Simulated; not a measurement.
**Simulated STM of Ti2NO2 MXene, 3 layers, AB**

What would an STM show on Ti2NO2 MXene, 3 layers, AB at several biases?

Program: an electronic-structure code. Level of theory: plane-wave DFT, LDA, built-in PAW, in the first sound run; inputs show where later runs differ. Results are calculated unless marked as measured.

Most raw output is cut from this account.

## (1) Set-up

The cell holds 15 atoms: 6 O, 6 Ti and 3 N. Its edges and angles: a = 3.029 Å, b = 3.029 Å, c = 70.848 Å, α = 90.0°, β = 90.0°, γ = 120.0°. Vacuum lies along c.

## (2) Relaxing the slab

The starting cell is a guess, so the in-plane lattice and the atoms are relaxed first, with the slab cut off from its images along the normal.

File input.yaml:

```yaml
crystal:
  lattice:
    - [3.02874, 0.0, 0.0]
    - [-1.51437, 2.6229657815, 0.0]
    - [0.0, 0.0, 70.8475240034]
  atoms:
    - { symbol: O, position: [0.3333333333, 0.6666666667, 0.3592221515] }
    - { symbol: Ti, position: [0.6666666667, 0.3333333333, 0.3756357181], spin: 1.0 }
    - { symbol: "N", position: [0.0, 0.0, 0.3925037757] }
    - { symbol: Ti, position: [0.3333333333, 0.6666666667, 0.4093718332], spin: 1.0 }
    - { symbol: O, position: [0.6666666667, 0.3333333333, 0.4257853998] }
    - { symbol: O, position: [0.6666666667, 0.3333333333, 0.4667183758] }
    - { symbol: Ti, position: [0.0, 0.0, 0.4831319425], spin: 1.0 }
    - { symbol: "N", position: [0.3333333333, 0.6666666667, 0.5] }
    - { symbol: Ti, position: [0.6666666667, 0.3333333333, 0.5168680575], spin: 1.0 }
    - { symbol: O, position: [0.0, 0.0, 0.5332816242] }
    - { symbol: O, position: [0.3333333333, 0.6666666667, 0.5742146002] }
    - { symbol: Ti, position: [0.6666666667, 0.3333333333, 0.5906281668], spin: 1.0 }
    - { symbol: "N", position: [0.0, 0.0, 0.6074962243] }
    - { symbol: Ti, position: [0.3333333333, 0.6666666667, 0.6243642819], spin: 1.0 }
    - { symbol: O, position: [0.6666666667, 0.3333333333, 0.6407778485] }
  periodic: [true, true, false]
magnetization:
  spin_polarized: true
kpoints:
  mp_grid: { grid: [10, 10, 1] }
hamiltonian:
  xc: lda
scf:
  occupations: { method: fermi_dirac, width: 0.05 }
  convergence: { dr2_threshold: 1.0e-09 }
relax:
  f_tol: 0.015
  max_steps: 90
  cell: {}
output:
  write_potential: true
  write_density: true
  volumetric_format: npy
```

Started as:

```sh
$ dft run input.yaml --threads 4 --pin off --max-ram 6144MiB --backend cpu --events-out ev --progress --plain --runs-dir out
```

Run time: 24 min. Hardware: 4 threads of Arm Neoverse N1, shared host; peak memory 1.7 GiB; 1.5 h of CPU time.

Step by step:

| step | energy less that of the first step (eV) | largest force component (eV/Å) | volume (Å³) |
| --- | --- | --- | --- |
| 1 | 0.0000 | 3.7319 | 562.83 |
| 2 | -3.4940 | 0.8481 | 538.51 |
| 3 | -3.6527 | 0.2964 | 527.43 |
| 4 | -3.6714 | 0.0362 | 531.73 |
| 5 | -3.6743 | 0.0327 | 531.61 |
| 6 | -3.6860 | 0.0252 | 531.44 |
| 7 | -3.6888 | 0.0242 | 531.28 |
| 8 | -3.6869 | 0.0449 | 531.16 |
| 9 | -3.6899 | 0.0037 | 531.39 |
| 10 | -3.6899 | 0.0050 | 531.49 |
| 11* | -3.6557 | 0.0053 | 531.49 |
| 12 | -3.6579 | 0.0179 | 530.36 |
| 13 | -3.6579 | 0.0034 | 530.42 |
| 14* | -3.6563 | 0.0034 | 530.42 |

Relaxation steps marked * repeat the geometry before them on a plane-wave basis chosen anew for their cell, so energy and pressure can jump there. Relaxation step 8 was tried and not accepted.

Forces are held to the 6 operations that the run works with; a distortion that breaks them can't arise in this run.

| cell as run | before | after | change |
| --- | --- | --- | --- |
| a (Å) | 3.029 | 2.940 | -2.9 % |
| b (Å) | 3.029 | 2.940 | -2.9 % |

The atoms that moved most (Å, along periodic axes as changes of fractional coordinates times the final cell, across vacuum about the mean position):

```
atom     dx     dy      dz  length
 O15  0.000  0.000  -0.743   0.743
Ti12  0.000  0.000  -0.610   0.610
  O1  0.000  0.000   0.609   0.609
 N13  0.000  0.000  -0.562   0.562
Ti14  0.000  0.000  -0.514   0.514
 Ti4  0.000  0.000   0.476   0.476
  N3  0.000  0.000   0.428   0.428
 O11  0.000  0.000  -0.383   0.383
```

The relaxed structure:

```cif
data_structure
_symmetry_space_group_name_H-M 'P 1'
_symmetry_Int_Tables_number 1
_cell_length_a 2.9402
_cell_length_b 2.9402
_cell_length_c 70.8475
_cell_angle_alpha 90.000
_cell_angle_beta 90.000
_cell_angle_gamma 120.000
_cell_volume 530.42
loop_
_atom_site_label
_atom_site_type_symbol
_atom_site_fract_x
_atom_site_fract_y
_atom_site_fract_z
_atom_site_occupancy
O1 O 0.33333 0.66667 0.36782 1
Ti2 Ti 0.66667 0.33333 0.38100 1
N3 N 0.00000 0.00000 0.39855 1
Ti4 Ti 0.33333 0.66667 0.41609 1
O5 O 0.66667 0.33333 0.42929 1
O6 O 0.66667 0.33333 0.47116 1
Ti7 Ti 0.00000 0.00000 0.48435 1
N8 N 0.33333 0.66667 0.50189 1
Ti9 Ti 0.66667 0.33333 0.51944 1
O10 O 0.00000 0.00000 0.53264 1
O11 O 0.33333 0.66667 0.56881 1
Ti12 Ti 0.66667 0.33333 0.58201 1
N13 N 0.00000 0.00000 0.59956 1
Ti14 Ti 0.33333 0.66667 0.61710 1
O15 O 0.66667 0.33333 0.63028 1
```

This step gave:

| Property | Result |
| --- | --- |
| energy at zero smearing | -19178.0563 eV |

The lattice constant a goes from 3.029 to 2.940 Å.

## (3) Band densities for the images

This step: plane-wave DFT, LDA, built-in PAW; Tersoff-Hamann images.

In the Tersoff-Hamann model the current follows the density of the states between the Fermi level and the bias, at the tip's place. That density is a faint tail, so the mesh is dense, empty bands are added and converged tightly, and narrow windows give the spectrum.

The cell differs from the one that the last finished run ended in (c 70.848 → 35.595 Å).

File input.yaml:

```yaml
crystal:
  lattice:
    - [2.9402275006, 0.0, 0.0]
    - [-1.4701137503, 2.5463117085, 0.0]
    - [0.0, 0.0, 35.5951799332]
  atoms:
    - { symbol: O, position: [0.3333333333, 0.6666666667, 0.2387963768] }
    - { symbol: Ti, position: [0.6666666667, 0.3333333333, 0.2650326511] }
    - { symbol: "N", position: [0.0, 0.0, 0.2999587063] }
    - { symbol: Ti, position: [0.3333333333, 0.6666666667, 0.3348855123] }
    - { symbol: O, position: [0.6666666667, 0.3333333333, 0.3611448915] }
    - { symbol: O, position: [0.6666666667, 0.3333333333, 0.4444886752] }
    - { symbol: Ti, position: [0.0, 0.0, 0.4707390439] }
    - { symbol: "N", position: [0.3333333333, 0.6666666667, 0.5056586216] }
    - { symbol: Ti, position: [0.6666666667, 0.3333333333, 0.5405820709] }
    - { symbol: O, position: [0.0, 0.0, 0.566849071] }
    - { symbol: O, position: [0.3333333333, 0.6666666667, 0.6388541012] }
    - { symbol: Ti, position: [0.6666666667, 0.3333333333, 0.6651245825] }
    - { symbol: "N", position: [0.0, 0.0, 0.7000498408] }
    - { symbol: Ti, position: [0.3333333333, 0.6666666667, 0.734971025] }
    - { symbol: O, position: [0.6666666667, 0.3333333333, 0.7612036232] }
kpoints:
  mp_grid: { grid: [24, 24, 1] }
hamiltonian:
  xc: lda
scf:
  occupations: { method: fermi_dirac, width: 0.05 }
  convergence: { dr2_threshold: 1.0e-09 }
  n_extra_bands: 24
efield:
  axis: 3
  dipole_correction: true
  ramp_position: 0.97
  ramp_width: 0.06
output:
  band_densities:
    - { e_range: [-1.2, 0] }
    - { e_range: [-2.0, 0] }
    - { e_range: [-2.8, 0] }
    - { e_range: [0, 1.2] }
    - { e_range: [0, 2.0] }
    - { e_range: [0, 2.8] }
    - { e_range: [-3.0, -2.8] }
    - { e_range: [-2.8, -2.6] }
    - { e_range: [-2.6, -2.4] }
    - { e_range: [-2.4, -2.2] }
    - { e_range: [-2.2, -2.0] }
    - { e_range: [-2.0, -1.8] }
    - { e_range: [-1.8, -1.6] }
    - { e_range: [-1.6, -1.4] }
    - { e_range: [-1.4, -1.2] }
    - { e_range: [-1.2, -1.0] }
    - { e_range: [-1.0, -0.8] }
    - { e_range: [-0.8, -0.6] }
    - { e_range: [-0.6, -0.4] }
    - { e_range: [-0.4, -0.2] }
    - { e_range: [-0.2, 0.0] }
    - { e_range: [0.0, 0.2] }
    - { e_range: [0.2, 0.4] }
    - { e_range: [0.4, 0.6] }
    - { e_range: [0.6, 0.8] }
    - { e_range: [0.8, 1.0] }
    - { e_range: [1.0, 1.2] }
    - { e_range: [1.2, 1.4] }
    - { e_range: [1.4, 1.6] }
    - { e_range: [1.6, 1.8] }
    - { e_range: [1.8, 2.0] }
    - { e_range: [2.0, 2.2] }
    - { e_range: [2.2, 2.4] }
    - { e_range: [2.4, 2.6] }
    - { e_range: [2.6, 2.8] }
    - { e_range: [2.8, 3.0] }
  band_residual_tolerance: 0.0001
  dos: { projected: true, e_range: [-5, 4] }
  write_potential: true
  write_density: true
  volumetric_format: npy
```

Elapsed: 3.7 min, on 4 threads; peak memory 1.7 GiB.

Numbers from this step:

```yaml
energy_at_zero_smearing: -19178.0453 eV
work_function_upper_face: 6.077 eV
dipole_along_the_normal: 6.38e-5 e·Å
decay_constant_at_minus_1p2_v: 1.492 Å⁻¹
decay_constant_at_minus_2_v: 1.492 Å⁻¹
decay_constant_at_minus_2p8_v: 1.509 Å⁻¹
decay_constant_at_plus_1p2_v: 1.318 Å⁻¹
decay_constant_at_plus_2_v: 1.236 Å⁻¹
decay_constant_at_plus_2p8_v: 1.205 Å⁻¹
```

Tip height over the top atom over a1 and a2. Constant current at the density 2.504e-05 e/Å^3, sample bias +2 V.

Ten even steps from '_' (2.93 Å) to '@' (3.08 Å):
```
______..::----====++++====----::..______
____....::----==========----::....______
......::::----------------::::..........
::::::::::--------------::::::::::::::::
----------------------------------------
==--------------------------============
======----------------======++++++++++++
++====--------------====++**************
++++==------------==++++**############**
++++==----------==++++**##%%%%%%%%%%##**
++====--------====++**##%%@@@@@@@@%%##**
++==----::----==++**##%%@@@@@@@@@@%%##**
==----::::----==**##%%@@@@@@@@@@@@%%##**
==--::::::--==++**##%%@@@@@@@@@@%%##**++
--::....::--==++**##%%@@@@@@@@%%##**++==
::......::--==++**##%%@@@@@@%%##**++==--
..____..::--==++**##%%%%%%%%##**++==--::
______..::--==++**##########**++==--::..
______..::--==++************++==--::..__
______..::--====++++++++++====--::..____
```
Columns: a1 from 0 to 0.95; rows upwards: a2 from 0 to 0.95.

Tip height over the top atom over a1 and a2. Constant current at the density 8.235e-06 e/Å^3, sample bias -2.8 V.

Ten even steps from '_' (2.89 Å) to '@' (3.09 Å):
```
========================================
======--------------------------========
====------::::::::::::::::------========
====----::..............::----====++++++
++==--::....________....::--==++++++++++
++==--::..__________..::--==++++******++
++==--::..________..::--==++****####****
++==--::..______..::--==++**##########**
++==--::..____..::--==++**##%%%%%%%%##**
++==--::......::--==++**##%%%%@@%%%%##**
++==--::....::--==++**##%%@@@@@@@@%%##**
++==--::::::--==++**##%%@@@@@@@@@@%%##**
++==--------==++**##%%@@@@@@@@@@@@%%##**
++==------==++**##%%%%@@@@@@@@@@%%%%##**
++==----==++++**##%%@@@@@@@@@@@@%%##**++
==========++**####%%%%@@@@@@%%%%####**++
========++++**####%%%%%%%%%%%%####**++++
========++++****##############****++++==
========++++++****************++++++====
==========++++++++++++++++++++++========
```
Columns: a1 from 0 to 0.95; rows upwards: a2 from 0 to 0.95.

Tip height over the top atom over a1 and a2. Constant current at the density 1.979e-08 e/Å^3, sample bias -2.8 V.

Ten even steps from '_' (4.974 Å) to '@' (5.018 Å):
```
######****++++====----====++++****######
####****++==----::::::----==++****######
##****++==--::::....::::--==++****######
****++==--::....__....::--==++****######
**++==--::..________..::--==++**########
**++--::..__________..::--++****######**
++==--::..________..::--==++**########**
++==::..__________..::==++**####%%####**
++--::....____....::--++**##%%%%%%%%##**
++--::::......::::--++**##%%%%@@%%%%##**
++==--::::::::--==++**##%%@@@@@@@@%%##**
++==----------==++**##%%@@@@@@@@@@%%##**
++++========++++**##%%@@@@@@@@@@@@%%##**
**++++++++++****##%%%%@@@@@@@@@@%%%%##**
**************####%%@@@@@@@@@@@@%%####**
**********######%%%%%%@@@@@@%%%%%%######
##################%%%%%%%%%%%%##########
########################################
############********************########
########******++++++++++++++******######
```
Columns: a1 from 0 to 0.95; rows upwards: a2 from 0 to 0.95.

Tip height over the top atom over a1 and a2. Constant current at the density 4.256e-06 e/Å^3, sample bias -2 V.

Ten even steps from '0' (2.82 Å) to '9' (3.11 Å):
```
66655555555555555666
66554443333344455666
65544332222334455666
65443211111234456666
65432100001234566666
65431000001345667776
65321000012356677776
65321000123567788877
65321001235677888877
65321112356788999887
65332233567889999887
65433345678899999887
65444456778999999877
65444566789999999876
65555667889999998876
65556677889999988776
66666677888888887766
66666677778887777666
66666666777777666666
66666666666666666666
```
Columns: a1 from 0 to 0.95; rows upwards: a2 from 0 to 0.95.

Density over a1 and a2. Constant height 5 Å over the top atom, sample bias +2.8 V.

Ten even steps from '0' (2.50 × 1e-7 e/Å³) to '9' (2.65 × 1e-7 e/Å³):
```
00001122333322110000
00001112222211100000
00001111221111000000
11111111111111111111
11111111111111111221
22111111111112222322
32211111111223334433
33221111122334455544
43221111223445666654
43211111234567777765
43211112345678888765
32111112346789998764
32111123457899998754
21101123467899987643
11001123567899876532
10001124567888765421
00001234567777654321
00001223456665432210
00001123445544321100
00001123344433211000
```
Columns: a1 from 0 to 0.95; rows upwards: a2 from 0 to 0.95.

Local density of states 4 A over the top atom against energy, zero at the Fermi level; values in e/(Å³ eV):

| energy (eV) | mean over the cell | over O (atom 15) | over Ti (atom 14) | over N (atom 13) |
| --- | --- | --- | --- | --- |
| -2.90 | 9.5e-8 | 1.1e-7 | 8.7e-8 | 8.9e-8 |
| -2.70 | 3.8e-7 | 4.2e-7 | 3.6e-7 | 3.6e-7 |
| -2.30 | 1.0e-7 | 1.1e-7 | 9.7e-8 | 9.7e-8 |
| -2.10 | 0 | 0 | 0 | 0 |
| -1.70 | 0 | 0 | 0 | 0 |
| -1.50 | 0 | 0 | 0 | 0 |
| -1.10 | 0 | 0 | 0 | 0 |
| -0.90 | 0 | 0 | 0 | 0 |
| -0.50 | 4.4e-8 | 6.5e-8 | 1.3e-8 | 5.5e-8 |
| -0.30 | 3.1e-7 | 3.8e-7 | 1.9e-7 | 3.5e-7 |
| -0.10 | 6.9e-7 | 7.6e-7 | 5.8e-7 | 7.2e-7 |
| 0.30 | 9.5e-8 | 8.4e-8 | 1.1e-7 | 9.5e-8 |
| 0.50 | 3.0e-7 | 3.0e-7 | 3.1e-7 | 3.0e-7 |
| 0.90 | 7.6e-7 | 8.1e-7 | 7.3e-7 | 7.4e-7 |
| 1.10 | 8.7e-7 | 9.1e-7 | 8.4e-7 | 8.7e-7 |
| 1.50 | 1.8e-6 | 1.9e-6 | 1.7e-6 | 1.7e-6 |
| 1.70 | 3.1e-6 | 3.4e-6 | 3.0e-6 | 3.0e-6 |
| 2.10 | 1.2e-6 | 1.6e-6 | 9.4e-7 | 9.1e-7 |
| 2.30 | 2.0e-6 | 2.1e-6 | 1.9e-6 | 1.9e-6 |
| 2.70 | 0 | 0 | 0 | 0 |
| 2.90 | 0 | 0 | 0 | 0 |

States from -2.8 to 0 eV. Planar mean of the window's density against height over the top atom:

```csv
height over the top atom (Å),planar mean of the window's density (e/Å³)
1.50,8.2e-4
1.75,3.8e-4
2.00,1.7e-4
2.25,8.1e-5
2.50,3.8e-5
2.75,1.8e-5
3.00,8.2e-6
3.25,3.8e-6
3.50,1.8e-6
3.75,8.4e-7
4.00,4.0e-7
4.25,1.9e-7
4.50,8.8e-8
4.75,4.2e-8
5.00,2.0e-8
5.25,9.4e-9
5.50,4.5e-9
5.75,2.1e-9
6.00,1.0e-9
6.25,4.9e-10
6.50,2.4e-10
6.75,1.1e-10
```

Projected DOS per atom over height of the atomic layer and energy from the Fermi level. Layers: O Ti N Ti O O Ti N Ti O O Ti N Ti O from below.

Ten even steps from '0' (0.0 states/eV) to '9' (4.4 states/eV), each cell a mean:
```
010100101001010
140411404114041
000000000000000
000000000000000
091900919009190
040400404004040
070700707007070
010100202002020
010100101001010
020200202002020
000000000001000
000000000000000
000000000000000
000000000000000
000000000000000
000000000000000
001000010000100
101011010110101
202022020220202
302022010330202
300033000330004
200033001331002
```
Columns: height of the atomic layer (Å) from 8.5 to 27.1 (not evenly spaced); rows upwards: energy from the Fermi level (eV) from -4.97 to 3.85.

Band density in the ca plane at fractional y = 0.667, with atoms of O and Ti and N within 0.2 Å of it.

Ten steps, logarithmic in the rise over the least value, from '0' (0.00 Å⁻³) to '9' (0.23 Å⁻³), each cell a mean:
```
34554455533332101235542333332112100000000000
24554455533332101235542333332112100000000000
34443334443211112223444334454322100000000000
34333433432100124554234445687542100000000000
34334543432000136887323457999753100000000000
34334543432000136987423457999753100000000000
34333433432000124654234445787542100000000000
34433334442211112223344334454322100000000000
```
Columns run along c (16.0 Å, from fractional 0.46 to 0.91 of the cell), rows up along a (2.9 Å). Atoms in or near the plane, at fractional coordinates: N at (0.51, 0.33), O at (0.64, 0.33), Ti at (0.73, 0.33).

Band density in the ca plane at fractional y = 0.667, with atoms of O and Ti and N within 0.2 Å of it.

Ten steps, logarithmic in the rise over the least value, from '0' (0.00 Å⁻³) to '9' (0.22 Å⁻³), each cell a mean:
```
54233333221110012333355545553333210113455323
64223333211210012333355545553333210113465223
44433445432210001223444333444322101122344433
23444568754210000013443343344310002455523344
32345799975310000012343454343210013688842345
42345799975310000012343454343210013688852345
23344578764210000013443343344210012465532344
34444445433210001123443333344321101222334444
```
Columns run along c (16.0 Å, from fractional 0.26 to 0.71 of the cell), rows up along a (2.9 Å). Atoms in or near the plane, at fractional coordinates: Ti at (0.33, 0.33), N at (0.51, 0.33), O at (0.64, 0.33).

Band density in the ca plane at fractional y = 0.667, with atoms of O and Ti and N within 0.2 Å of it.

Values in Å⁻³, 5 rows by 16 columns, each cell a mean:
```
0.03 0.02 0.01 0.01 0.01 0.00 0.02 0.02 0.03 0.03 0.02 0.01 0.00 0.01 0.03 0.02
0.02 0.02 0.02 0.01 0.01 0.00 0.01 0.02 0.02 0.02 0.01 0.01 0.00 0.01 0.02 0.02
0.01 0.02 0.12 0.06 0.00 0.00 0.00 0.02 0.09 0.08 0.01 0.00 0.01 0.15 0.03 0.02
0.02 0.03 0.17 0.09 0.01 0.00 0.00 0.02 0.14 0.12 0.01 0.00 0.02 0.24 0.05 0.02
0.01 0.02 0.04 0.02 0.00 0.00 0.01 0.02 0.03 0.03 0.01 0.00 0.01 0.03 0.02 0.02
```
Columns run along c (16.0 Å, from fractional 0.26 to 0.71 of the cell), rows up along a (2.9 Å). Atoms in or near the plane, at fractional coordinates: Ti at (0.33, 0.33), N at (0.51, 0.33), O at (0.64, 0.33).

By hand: a state at energy E under a flat barrier decays with κ = 0.512 √(barrier in eV) Å⁻¹. For the window at +1.2 V the mean barrier is 6.08 − (+0.60) = 5.48 eV, so κ = 1.20 Å⁻¹ for states at the zone centre; the fit gives 1.32 Å⁻¹. It is larger, as for states with momentum along the surface, which decay faster.

Over the biases and setpoints the corrugation runs from 0.0099 to 0.28 Å.

[end of part 1 of 2]

[Logs are printed without paths, hosts, clocks, repeated set-up lines and the standing remarks that a program may print on its own settings, such as how far it seeks lower states.]

[Hosts, paths, dates, database ids (printed as entryN), source tags and the programs' standing remarks are cut or masked in the printed files.]
